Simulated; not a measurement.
# Stack of 2H-MoSSe under 1T-NiS2, upper layer turned by 180° in a perpendicular field, part 2 of 2

Wanted: the out-of-plane response of the stack of 2H-MoSSe under 1T-NiS2, upper layer turned by 180°. A positive field points along +c.

Plane-wave DFT, PBE-D3(BJ), built-in PAW.

So far. Step 2 (Relaxation): The lattice constant a goes from 3.300 to 3.263 Å.

## Step 3: Atoms held, field 0, start network

A sawtooth potential applies the field, turning back in the middle of the vacuum. With the dipole correction the typed value is the field outside the slab. The induced dipole is small, so the SCF threshold is tight.

The cell differs from the one that the last finished run ended in (c 47.830 → 26.382 Å).

input.yaml reads:

```yaml
crystal:
  lattice:
    - [3.2628144425, 0.0, 0.0]
    - [-1.6314072212, 2.825680195, 0.0]
    - [0.0, 0.0, 26.3817830578]
  atoms:
    - { symbol: Se, position: [0.3333333333, 0.6666666667, 0.3411444928] }
    - { symbol: Mo, position: [0.0, 0.0, 0.4053348594] }
    - { symbol: S, position: [0.3333333333, 0.6666666667, 0.4627274991] }
    - { symbol: S, position: [0.6666666667, 0.3333333333, 0.56768541] }
    - { symbol: Ni, position: [0.3333333333, 0.6666666667, 0.6131415114] }
    - { symbol: S, position: [0.0, 0.0, 0.6588555072] }
kpoints:
  mp_grid: { grid: [18, 18, 1] }
  band_path:
    path: [[0, 0, 0], [0.5, 0, 0], [0.33333333, 0.33333333, 0], [0, 0, 0]]
    npoints: 16
hamiltonian:
  xc: pbe
  dispersion: d3bj
scf:
  occupations: { method: fermi_dirac, width: 0.02585 }
  convergence: { dr2_threshold: 1.0e-10 }
efield:
  axis: 3
  dipole_correction: true
  ramp_position: 0.97
  ramp_width: 0.06
  amplitude: 0
output:
  dos: { projected: true, e_range: [-6, 5] }
  write_potential: true
  write_density: true
  volumetric_format: npy
  elf: true
```

Started as:

```sh
$ dft run input.yaml --threads 2 --pin off --max-ram 4096MiB --backend cpu --events-out ev --progress --plain --runs-dir out
```

Numbers of over 12 decimals in the logs are rounded to 6 here.

Log:

```text
[...]
Crystal: 6 atoms, lattice volume = 243.231 Å³
Basis set: ecut = 420 eV, 4841 PW (Γ)
Bands: 40, of which v1, the nominal top of the filled ones, is band 33 counted from 1 (32 counted from 0)
Symmetry: 6 space group operations
[...]
k-points: 37 of 324 (time reversal used)
[...]
SCF iter   1: F=—  HF=-18976.013466 eV  |F-HF|=—  |Δ(HF+E_count)|=         —  Δρ=8.04e-3  dr2=3.04e-1  ethr=1.77e-3  p=-0.083 e·Å  D=-6.15e-2 V/Å  ΔV_dip=1.62 eV  dr2_dipole=6.79e-2  V_vac-E_F(+/−)=5.55/3.93 eV  ⟨swp⟩=11.0  Hψ=7475  notcnv=0
efield: sawtooth ramp at fractional position 0.9700 (set: `efield.ramp_position`, or a place that a band, a saddle search or an elastic batch's reference lends), width 0.0600; the density the first Hamiltonian is built on has a dipole p = -0.083 e·Å; the dipole correction subtracts the counter field D = -6.15e-2 V/Å, which shifts the + side's vacuum level by +1.62 eV against the − side's; the planar-averaged density in the ramp window peaks in size at 3.1e-5 e/Å³
[...]
SCF iter   2: F=—  HF=-18976.069733 eV  |F-HF|=—  |Δ(HF+E_count)|=   5.63e-2  Δρ=2.03e-2  dr2=1.04e0  ethr=4.60e-4  p=-0.035 e·Å  D=-2.59e-2 V/Å  ΔV_dip=0.68 eV  dr2_dipole=1.16e-1  V_vac-E_F(+/−)=5.50/4.82 eV  ⟨swp⟩=3.0  Hψ=2720  notcnv=0  defer=35  recentre
[...]
SCF iter  15: F=-18975.995041 eV  HF=-18975.995041 eV  |F-HF|=1.56e-10  |Δ(HF+E_count)|=  3.89e-10  Δρ=2.28e-7  dr2=8.79e-11  ethr=1.00e-12  p=-0.043 e·Å  D=-3.21e-2 V/Å  ΔV_dip=0.85 eV  dr2_dipole=5.06e-14  V_vac-E_F(+/−)=5.32/4.48 eV  ⟨swp⟩=11.3  Hψ=4126  notcnv=0
SCF 1 converged in 15 iterations: F = -18975.995041 eV  dr2 = 8.79e-11
[...]
NSCF: frozen V_eff on 49 k-points
efield: sawtooth ramp at fractional position 0.9700 (kept from the solve that this one continues, or follows in the run), width 0.0600; the density the first Hamiltonian is built on has a dipole p = -0.043 e·Å; the dipole correction subtracts the counter field D = -3.21e-2 V/Å, which shifts the + side's vacuum level by +0.85 eV against the − side's; the planar-averaged density in the ramp window peaks in size at 1.9e-5 e/Å³
WARN: The output density's exchange-correlation potential varies sharply where the density is thin. Do not read a vacuum level from v_tot or v_xc, or from such a field of the output density. On a cell that repeats whose density bears no net charge and no dipole along the vacuum's axis use v_es (v_loc + v_h of the components); under efield.dipole_correction with no amplitude use v_es + v_field, which holds any externa [...]
SCF converged after 15 iterations
Free energy (F): -18975.995041 eV
[...]
Internal energy: -18975.994021 eV  (E = F + TS)
E sigma→0 (E₀):  -18975.994531 eV
Entropy (-TS):   -0.001019 eV (-0.170 meV/atom)
Fermi energy:    1.929786 eV
Dipole field:    D = -0.032071 V/Å  (p = -0.043109 e·Å, saw-weighted, corrected)
Work function:   Φ+ = 5.3220 eV   Φ− = 4.4759 eV
Levels:          The Fermi level and band energies are counted from a zero that moves with the ramp; work functions are not
[...]
--- Band table (eV; the first three rows and the last of 37) ---
  k-point 0: bands = [... 29 lower, 0.4756, 1.6597, 1.6597, 1.8714, 3.5180, 3.5180, 3.8827, 3.8827, ... 3 higher]
  k-point 1: bands = [... 29 lower, 0.5165, 1.4562, 1.6228, 1.8770, 3.3313, 3.4848, 3.8104, 3.9404, ... 3 higher]
  k-point 2: bands = [... 29 lower, 0.6037, 1.0872, 1.5062, 1.7440, 2.8874, 3.4028, 3.5655, 3.8621, ... 3 higher]
  k-point 36: bands = [... 29 lower, -0.7572, 0.0390, 0.0696, 1.0871, 2.2496, 2.3013, 2.5993, 4.1063, ... 3 higher]
```

Wall time 81 s (2 threads of AMD EPYC (Zen 3), shared host); peak memory 0.76 GiB.

This step gave:

```
energy at zero smearing            : -18975.9945 eV
dipole along the normal            : -0.04311 e·Å
gap along the path                 : 0.09675 eV
smallest direct gap along the path : 0.9801 eV
step between the vacuum levels     : 0.8461 eV
ionisation energy, upper face      : 5.369 eV
electron affinity, upper face      : 5.272 eV
ionisation energy, lower face      : 4.522 eV
gap, the smaller of path and mesh  : 0.09675 eV
```

Running mean over a fixed 2.8 Å (it still follows the layers) of the planar mean; the ramp of the sawtooth is left out. Electron's electrostatic potential energy less the Fermi level against z:

| z (Å) | electron's electrostatic potential energy less the Fermi level (eV) |
| --- | --- |
| 4 | 4.48 |
| 5 | 4.47 |
| 6 | 4.42 |
| 7 | 3.39 |
| 8 | -0.0842 |
| 9 | -4.62 |
| 10 | -9.98 |
| 11 | -10.7 |
| 12 | -7.29 |
| 13 | -1.74 |
| 14 | -1.57 |
| 15 | -5.79 |
| 16 | -9.30 |
| 17 | -7.51 |
| 18 | -1.84 |
| 19 | 3.06 |
| 20 | 5.19 |
| 21 | 5.32 |
| 22 | 5.32 |
| 23 | 5.32 |

The density of states has structure finer than the step of the table below, so its rows give means over 0.25 eV, whole bins alone (the curve runs from -6 to 2.05 eV). Peaks (eV: height): -4.700: 23.4, -4.510: 13.9, -4.210: 14.5, -3.790: 14.7, -2.500: 22.4, 1.170: 14.4, 1.250: 13.6.

Density of states against energy, zero at the Fermi level of the run, which the smearing sets inside the gap; means over each step:

| energy (eV) | density of states (states/eV a cell) |
| --- | --- |
| -5.75 | 3.36 |
| -5.50 | 7.24 |
| -5.25 | 3.83 |
| -5.00 | 3.31 |
| -4.75 | 8.51 |
| -4.50 | 5.62 |
| -4.25 | 6.27 |
| -4.00 | 4.40 |
| -3.75 | 7.21 |
| -3.50 | 4.20 |
| -3.25 | 5.52 |
| -3.00 | 3.08 |
| -2.75 | 4.61 |
| -2.50 | 12.5 |
| -2.25 | 6.45 |
| -2.00 | 6.96 |
| -1.75 | 4.85 |
| -1.50 | 5.12 |
| -1.25 | 5.58 |
| -1.00 | 3.08 |
| -0.75 | 1.37 |
| -0.50 | 1.08 |
| -0.25 | 0.630 |
| 0.00 | 0.715 |
| 0.25 | 2.46 |
| 0.50 | 3.03 |
| 0.75 | 4.02 |
| 1.00 | 4.57 |
| 1.25 | 8.15 |
| 1.50 | 4.98 |
| 1.75 | 2.60 |

Projected DOS per atom over height of the atomic layer and energy from the Fermi level. Layers: Se Mo S S Ni S from below.

Ten even steps from '_' (0.00 states/eV) to '@' (4.83 states/eV), each cell a mean:
```
__--..______
..++________
..++__......
__..__::::::
______......
____________
____________
____________
__::__......
__==....::..
....__..--..
::......==..
--::::..@@..
..______::__
__....__==__
..::::..--..
..::::..::..
........==::
::::::..==..
..____......
......::::--
..::::..____
```
Columns: height of the atomic layer (Å) from 9 to 17.4 (not evenly spaced); rows upwards: energy from the Fermi level (eV) from -5.96 to 2.05.

The electronic bands at the labelled points (eV, zero at the Fermi level of the run, which the smearing sets inside the gap):

| point | band 30 | band 31 | band 32 | band 33 | band 34 | band 35 | band 36 | band 37 |
| --- | --- | --- | --- | --- | --- | --- | --- | --- |
| Γ | -1.45 | -0.27 | -0.27 | -0.06 | 1.59 | 1.59 | 1.95 | 1.95 |
| halfway | -1.67 | -1.38 | -1.07 | -1.06 | 0.28 | 1.22 | 1.28 | 1.53 |
| M | -2.40 | -2.26 | -1.65 | -1.43 | 0.98 | 1.18 | 1.32 | 1.68 |
| halfway | -2.60 | -2.09 | -1.84 | -1.08 | 0.49 | 0.80 | 1.09 | 1.95 |
| K | -2.69 | -1.89 | -1.86 | -0.84 | 0.32 | 0.37 | 0.67 | 2.18 |
| halfway | -1.77 | -1.67 | -1.37 | -0.92 | 0.40 | 0.72 | 1.06 | 1.46 |
| Γ | -1.45 | -0.27 | -0.27 | -0.06 | 1.59 | 1.59 | 1.95 | 1.95 |

ELF in the ca plane at fractional y = 0.667, with atoms of Se and S and Ni within 0.2 Å of it. It is the smooth field of the valence electrons, not physical close to the nuclei.

Ten even steps from '0' (0.00) to '9' (0.92), each cell a mean:
```
00000000000012233212321332101477763246777642
00000000000001223212321222101577763246787642
00000000001356677532224677520256652125666421
00000000024789877752247888961023322322332100
00000000136899734763257426993001124542110000
00000000136899723663257416993001124642110000
00000000025799877762248878971012222322332100
00000000001467777632225788620246642124665321
```
Columns run along c (16.0 Å, from fractional 0.13 to 0.74 of the cell), rows up along a (3.3 Å). Atoms in or near the plane, at fractional coordinates: Se at (0.34, 0.33), S at (0.46, 0.33), Ni at (0.61, 0.33).

Electrostatic potential energy in the ca plane at fractional y = 0.667, with atoms of Se and S and Ni within 0.2 Å of it. With pseudopotentials it is smooth inside the atoms' cores, unlike the true potential.

Ten even steps from '0' (-38 eV) to '9' (7 eV), each cell a mean:
```
99999887556889999998778888877899999999999999
99999987556789999998778898877899999999999999
99877788767887899999888878888999999999999999
99744457888632379999986313789999999999999999
98556646888301048999983000389999999999999999
98557646888301038999982000389999999999999999
98645457888621269999986102689999999999999999
99876678777877789999888777888999999999999999
```
Columns run along c (16.0 Å, from fractional 0.29 to 0.89 of the cell; values clipped at the 3rd and 97th percentile), rows up along a (3.3 Å). Atoms in or near the plane, at fractional coordinates: Se at (0.34, 0.33), S at (0.46, 0.33), Ni at (0.61, 0.33).

Valence density in the ca plane at fractional y = 0.667, with atoms of Se and S and Ni within 0.2 Å of it. It is the smooth field of the valence electrons, not physical close to the nuclei.

Ten steps, logarithmic in the rise over the least value, from '0' (0 e/Å³) to '9' (35 e/Å³), each cell a mean:
```
00000111221110000001111111111100000000000000
00000111221110000001111111111100000000000000
00011111111111100000111111111000000000000000
00134421111222210000012454210000000000000000
01368742111222221000013897310000000000000000
01369842111221221000014898310000000000000000
01245421111222221000012564210000000000000000
00112211111122110000111121111000000000000000
```
Columns run along c (16.0 Å, from fractional 0.29 to 0.89 of the cell), rows up along a (3.3 Å). Atoms in or near the plane, at fractional coordinates: Se at (0.34, 0.33), S at (0.46, 0.33), Ni at (0.61, 0.33).

The gap is 0.10 eV, with the valence edge 5.37 eV and the conduction edge 5.27 eV under the upper vacuum level.

## Step 4: Atoms held, field 0.1 V/Å

Changes to input.yaml since step 3:

```diff
@@ -26,7 +26,6 @@
   dipole_correction: true
-  ramp_position: 0.97
-  ramp_width: 0.06
-  amplitude: 0
+  ramp_position: 0.9526
+  ramp_width: 0.0891
+  amplitude: 0.1
 output:
-  dos: { projected: true, e_range: [-6, 5] }
   write_potential: true
@@ -34,2 +33 @@
   volumetric_format: npy
-  elf: true
```

Log:

```text
[...]
Crystal: 6 atoms, lattice volume = 243.231 Å³
Basis set: ecut = 420 eV, 4841 PW (Γ)
Bands: 40, of which v1, the nominal top of the filled ones, is band 33 counted from 1 (32 counted from 0)
Symmetry: 6 space group operations
[...]
k-points: 37 of 324 (time reversal used)
[...]
k-point 0: bands = [... 29 lower, 0.4848, 1.6869, 1.6869, 1.8747, 3.5430, 3.5430, 3.8718, 3.8718, ... 3 higher]
  k-point 1: bands = [... 29 lower, 0.5249, 1.4808, 1.6499, 1.8836, 3.3573, 3.5105, 3.7966, 3.9296, ... 3 higher]
  k-point 2: bands = [... 29 lower, 0.6096, 1.1142, 1.5332, 1.7515, 2.9139, 3.4287, 3.5432, 3.8511, ... 3 higher]
  k-point 36: bands = [... 29 lower, -0.7380, 0.0637, 0.0975, 1.0719, 2.2764, 2.3286, 2.5843, 4.0901, ... 3 higher]
[key lines of the parts left out:]
SCF converged after 17 iterations
Free energy (F): -18975.993326 eV
Fermi energy:    1.946677 eV
Dipole field:    D = 0.006531 V/Å  (p = 0.008779 e·Å, saw-weighted, corrected)
```

Wall time 89 s (2 threads); peak memory 0.74 GiB.

The dipole is 0.00878 e·Å, 0.0519 e·Å from its value without field, and the gap 0.118 eV.

## Step 5: Atoms held, field -0.1 V/Å

Changes to input.yaml since step 4:

```diff
@@ -28,3 +28,3 @@
   ramp_width: 0.0891
-  amplitude: 0.1
+  amplitude: -0.1
 output:
```

Log:

```text
[...]
Crystal: 6 atoms, lattice volume = 243.231 Å³
Basis set: ecut = 420 eV, 4841 PW (Γ)
Bands: 40, of which v1, the nominal top of the filled ones, is band 33 counted from 1 (32 counted from 0)
Symmetry: 6 space group operations
[...]
k-points: 37 of 324 (time reversal used)
[...]
k-point 0: bands = [... 29 lower, 0.4716, 1.6382, 1.6382, 1.8720, 3.4981, 3.4981, 3.8966, 3.8966, ... 3 higher]
  k-point 1: bands = [... 29 lower, 0.5130, 1.4369, 1.6013, 1.8748, 3.3107, 3.4646, 3.8267, 3.9538, ... 3 higher]
  k-point 2: bands = [... 29 lower, 0.6019, 1.0660, 1.4848, 1.7408, 2.8665, 3.3824, 3.5900, 3.8758, ... 3 higher]
  k-point 36: bands = [... 29 lower, -0.7674, 0.0198, 0.0476, 1.1047, 2.2283, 2.2796, 2.6166, 4.1253, ... 3 higher]
[key lines of the parts left out:]
SCF converged after 17 iterations
Free energy (F): -18976.001953 eV
Fermi energy:    1.917726 eV
Dipole field:    D = -0.070796 V/Å  (p = -0.095162 e·Å, saw-weighted, corrected)
```

Run time: 88 s. Hardware: 2 threads; peak memory 0.75 GiB.

The dipole is -0.0952 e·Å, -0.0521 e·Å from its value without field, and the gap 0.077 eV.

## Step 6: Response, atoms held

This step: plane-wave DFT, PBE-D3(BJ), built-in PAW; response to a field along the normal, atoms held.

The dipoles give the slope, and the difference of two potentials shows where the field is screened.

This step gave:

| Property | Result |
| --- | --- |
| equivalent conductor thickness p/(ε₀AE) | 10.20 Å |
| distance between the outer atoms | 8.382 Å |

Table of dipole of the cell by applied field:

| applied field (V/Å) | dipole of the cell (e·Å) |
| --- | --- |
| -0.1000 | -0.0952 |
| 0.0000 | -0.0431 |
| 0.1000 | 0.00878 |

Local field over the applied field, running mean. From the potentials at -0.1 and 0.1 V/Å; running mean over 2.8 Å. Table of local field over applied field by z:

| z (Å) | local field over applied field |
| --- | --- |
| 4.5 | 0.998 |
| 5.0 | 0.994 |
| 5.5 | 0.982 |
| 6.0 | 0.952 |
| 6.5 | 0.884 |
| 7.0 | 0.764 |
| 7.5 | 0.612 |
| 8.0 | 0.450 |
| 8.5 | 0.289 |
| 9.0 | 0.160 |
| 9.5 | 0.0797 |
| 10.0 | 0.0441 |
| 10.5 | 0.0314 |
| 11.0 | 0.0361 |
| 11.5 | 0.0520 |
| 12.0 | 0.0704 |
| 12.5 | 0.0972 |
| 13.0 | 0.116 |
| 13.5 | 0.121 |
| 14.0 | 0.112 |
| 14.5 | 0.0913 |
| 15.0 | 0.0596 |
| 15.5 | 0.0269 |
| 16.0 | 0.0134 |
| 16.5 | 0.0286 |
| 17.0 | 0.0861 |
| 17.5 | 0.200 |
| 18.0 | 0.350 |
| 18.5 | 0.519 |
| 19.0 | 0.682 |
| 19.5 | 0.825 |
| 20.0 | 0.921 |
| 20.5 | 0.969 |
| 21.0 | 0.989 |
| 21.5 | 0.996 |
| 22.0 | 0.999 |

The induced electron density oscillates, so the rows of the table below give means over windows of 1 Å about each position, cut where the curve ends. Its maxima inside the range that stand out by 2 % of the span (Å: e/Å³ per V/Å): 7.9: 0.00357, 10.7: 6.8e-4, 11.6: 1.9e-4, 12.5: -4.2e-4, 14.2: 0.00101, 16.6: 2.0e-4. Its minima: 10.1: -7.1e-4, 11.1: -2.4e-4, 12.2: -6.1e-4, 13.0: -7.7e-4, 15.8: -4.5e-5, 18.3: -0.00361.

Electrons, planar mean, per unit field. The induced electron density by z; means over each step:

| z (Å) | induced electron density (e/Å³ per V/Å) |
| --- | --- |
| 5 | 2.8e-5 |
| 6 | 2.3e-4 |
| 7 | 0.00139 |
| 8 | 0.00295 |
| 9 | 8.8e-4 |
| 10 | -2.9e-4 |
| 11 | 1.7e-4 |
| 12 | -3.1e-4 |
| 13 | -5.7e-4 |
| 14 | 6.2e-4 |
| 15 | 4.1e-4 |
| 16 | 5.8e-5 |
| 17 | -5.3e-4 |
| 18 | -0.00256 |
| 19 | -0.00204 |
| 20 | -3.8e-4 |
| 21 | -5.0e-5 |
| 22 | -6.6e-6 |

The smaller of the gaps on the path and on the k-mesh, counted as 0 under 0.03 eV. The gap by applied field:

| applied field (V/Å) | gap (eV) |
| --- | --- |
| -0.1000 | 0.0768 |
| 0.0000 | 0.0968 |
| 0.1000 | 0.118 |

By hand: between -0.1 and 0.1 V/Å the dipole changes by 0.1039 e·Å, a slope of 0.5197 e·Å²/V. A perfect conductor of thickness t has p = ε₀AEt, so t = 180.95 × 0.5197 / 9.220 = 10.20 Å (e/ε₀ = 180.95 V·Å, A in Å²).

The induced dipole is that of a conductor 10.20 Å thick.

## Step 7: What came out

```
gap without field                          : 0.0968 eV
ionisation energy, upper face              : 5.37 eV
electron affinity, upper face              : 5.27 eV
step between the vacuum levels             : 0.846 eV
equivalent conductor thickness, atoms held : 10.2 Å
```

The induced dipole equals that of a perfect conductor 10.20 Å thick, while the outer atoms lie 8.38 Å apart; an out-of-plane ε follows only once a thickness t is chosen, by 1 − 1/ε = 10.20 Å / t. The two faces differ: the vacuum level above lies 0.85 eV higher than the one below. The gap goes from 0.10 eV to 0.08 eV at -0.1 V/Å. Semilocal functionals give gaps that are too small, and excitons are not included. The main runs have no spin polarisation; a magnetic state could lie lower and would change these results. Spin-orbit coupling is left out, which matters for the bands of elements this heavy.

[Logs are printed without paths, hosts, clocks, repeated set-up lines and the standing remarks that a program may print on its own settings, such as how far it seeks lower states.]

[Hosts, paths, dates, database ids (printed as entryN), source tags and the programs' standing remarks are cut or masked in the printed files.]

[Maps of the electrostatic potential energy from the program leave out the sawtooth potential of an applied field or a dipole correction, so their vacuum need not be flat; planar profiles and work functions include it.]

[The density of states shown here was stored with 400 of the rows of the run's finer table, so its peaks can read low, often by over a quarter, or be missed, and its means over a window can be off by a tenth or more.]
